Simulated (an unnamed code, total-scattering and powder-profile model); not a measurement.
# The PDF of Mn₂CuSe₃Br

Space group P1 (no. 1), a = 5.5801 Å, b = 5.5893 Å, c = 6.8507 Å, α = 113.48°, β = 113.55°, γ = 91.03°.

```
site  atom       x       y       z
  1a    Br  0.8736  0.3732  0.2489
  1a    Se  0.4021  0.8947  0.2674
  1a    Se  0.1171  0.1187  0.7452
  1a    Se  0.6288  0.6089  0.7476
  1a    Cu  0.4537  0.5154  0.9811
  1a    Mn  0.0124  0.9789  0.9998
  1a    Mn  0.2748  0.7643  0.5164
```

The structure is made up (other elements in a known structure type) and was relaxed with DFT (PBE) in that symmetry; it need not be stable.

G(r) = 4πr[ρ(r) − ρ₀] is calculated in real space: each pair gives a Gaussian of variance (Ui + Uj)(1 − δ₂/r² + Qbroad²r²) and weight bi bj/⟨b⟩², damped by exp(−(Qdamp r)²/2) and cut at Qmax. Settings: neutron weights, Uiso Br 0.0047, Se 0.0049, Cu 0.0058, Mn 0.0058 Å², Qmax 30 Å⁻¹, Qdamp 0.017 Å⁻¹, Qbroad 0.02 Å⁻¹, δ₂ 2 Å², r up to 10.0 Å.

Predict G(r) up to 10 Å.

| maximum (Å) | G (Å⁻²) | heaviest pairs near it |
| --- | --- | --- |
| 2.31 | 0.7 | Se–Mn 2.421 Å, 2 per Se on average (negative weight); Se–Cu 2.363 to 2.378 Å, 1 per Se on average |
| 2.72 | -0.3 | Br–Cu 2.698 Å, 1 per Br on average |
| 3.98 | 13.6 | Br–Se 3.914 to 4.035 Å, 11 per Br on average; Se–Se 3.899 to 4.097 Å, 6 per Se on average; Cu–Mn 3.919 to 3.946 Å, 4 per Cu on average (negative weight) |

Weights bi bj/⟨b⟩² an atom pair: Br–Br 2.36, Br–Se 2.77, Br–Cu 2.68, Br–Mn -1.30, Se–Se 3.25, Se–Cu 3.14, Se–Mn -1.52, Cu–Cu 3.04, Cu–Mn -1.47, Mn–Mn 0.71.

Pairs of Mn with the other elements have negative weight and lower G where they fall. Further pairs under 3.3 Å, not among the heaviest above: Br–Mn 2.549 Å, 2 per Br.

Maxima of clear prominence from the shortest distance on, r in Å (G in Å⁻²): 2.31 (0.7), 2.72 (-0.3), 3.98 (13.6), 4.92 (-0.8), 5.59 (5.7), 6.87 (19.4), 7.93 (5.7), 8.86 (9.3), 9.72 (0.0).

| r (Å) | G (Å⁻²) |
| --- | --- |
| 0.90 | -0.46 |
| 1.00 | -0.49 |
| 1.20 | -0.59 |
| 1.30 | -0.66 |
| 1.40 | -0.69 |
| 1.60 | -0.79 |
| 1.70 | -0.86 |
| 1.80 | -0.90 |
| 2.00 | -1.01 |
| 2.10 | -1.02 |
| 2.20 | -0.64 |
| 2.40 | -1.28 |
| 2.50 | -3.91 |
| 2.60 | -2.10 |
| 2.70 | -0.40 |
| 2.90 | -1.38 |
| 3.00 | -1.48 |
| 3.10 | -1.56 |
| 3.30 | -1.65 |
| 3.40 | -1.77 |
| 3.50 | -1.99 |
| 3.70 | -0.23 |
| 3.80 | 4.07 |
| 3.90 | 10.83 |
| 4.10 | 7.05 |
| 4.20 | 0.64 |
| 4.30 | -1.41 |
| 4.50 | -3.00 |
| 4.60 | -4.99 |
| 4.70 | -4.38 |
| 4.90 | -0.81 |
| 5.00 | -1.31 |
| 5.10 | -2.20 |
| 5.30 | -2.49 |
| 5.40 | -1.34 |
| 5.50 | 2.87 |
| 5.60 | 5.70 |
| 5.80 | -0.99 |
| 5.90 | -1.96 |
| 6.00 | -2.95 |
| 6.20 | -5.04 |
| 6.30 | -3.58 |
| 6.40 | -2.38 |
| 6.60 | -0.68 |
| 6.70 | 5.13 |
| 6.80 | 15.65 |
| 7.00 | 9.22 |
| 7.10 | -0.27 |
| 7.20 | -4.93 |
| 7.40 | -4.59 |
| 7.50 | -3.20 |
| 7.60 | -2.91 |
| 7.80 | 1.78 |
| 7.90 | 5.42 |
| 8.00 | 4.44 |
| 8.20 | -6.03 |
| 8.30 | -7.22 |
| 8.40 | -4.96 |
| 8.50 | -3.08 |
| 8.70 | 2.62 |
| 8.80 | 7.97 |
| 8.90 | 8.84 |
| 9.10 | -2.68 |
| 9.20 | -6.17 |
| 9.30 | -6.37 |
| 9.50 | -3.00 |
| 9.60 | -1.20 |
| 9.70 | 0.01 |
| 9.90 | -4.78 |
| 10.00 | -7.26 |

Run time: 4.2 min on 4 threads of AMD EPYC 9B14 (Zen 4), shared host (unnamed code, cell relaxation, PBE, spin-polarised, Mn2CuSe3Br, 7 atoms, k-mesh 5×5×5, cutoff 420 eV).

[Logs are printed without paths, hosts, clocks, repeated set-up lines and the standing remarks that a program may print on its own settings, such as how far it seeks lower states.]

[A formula made up here can match a known compound.]
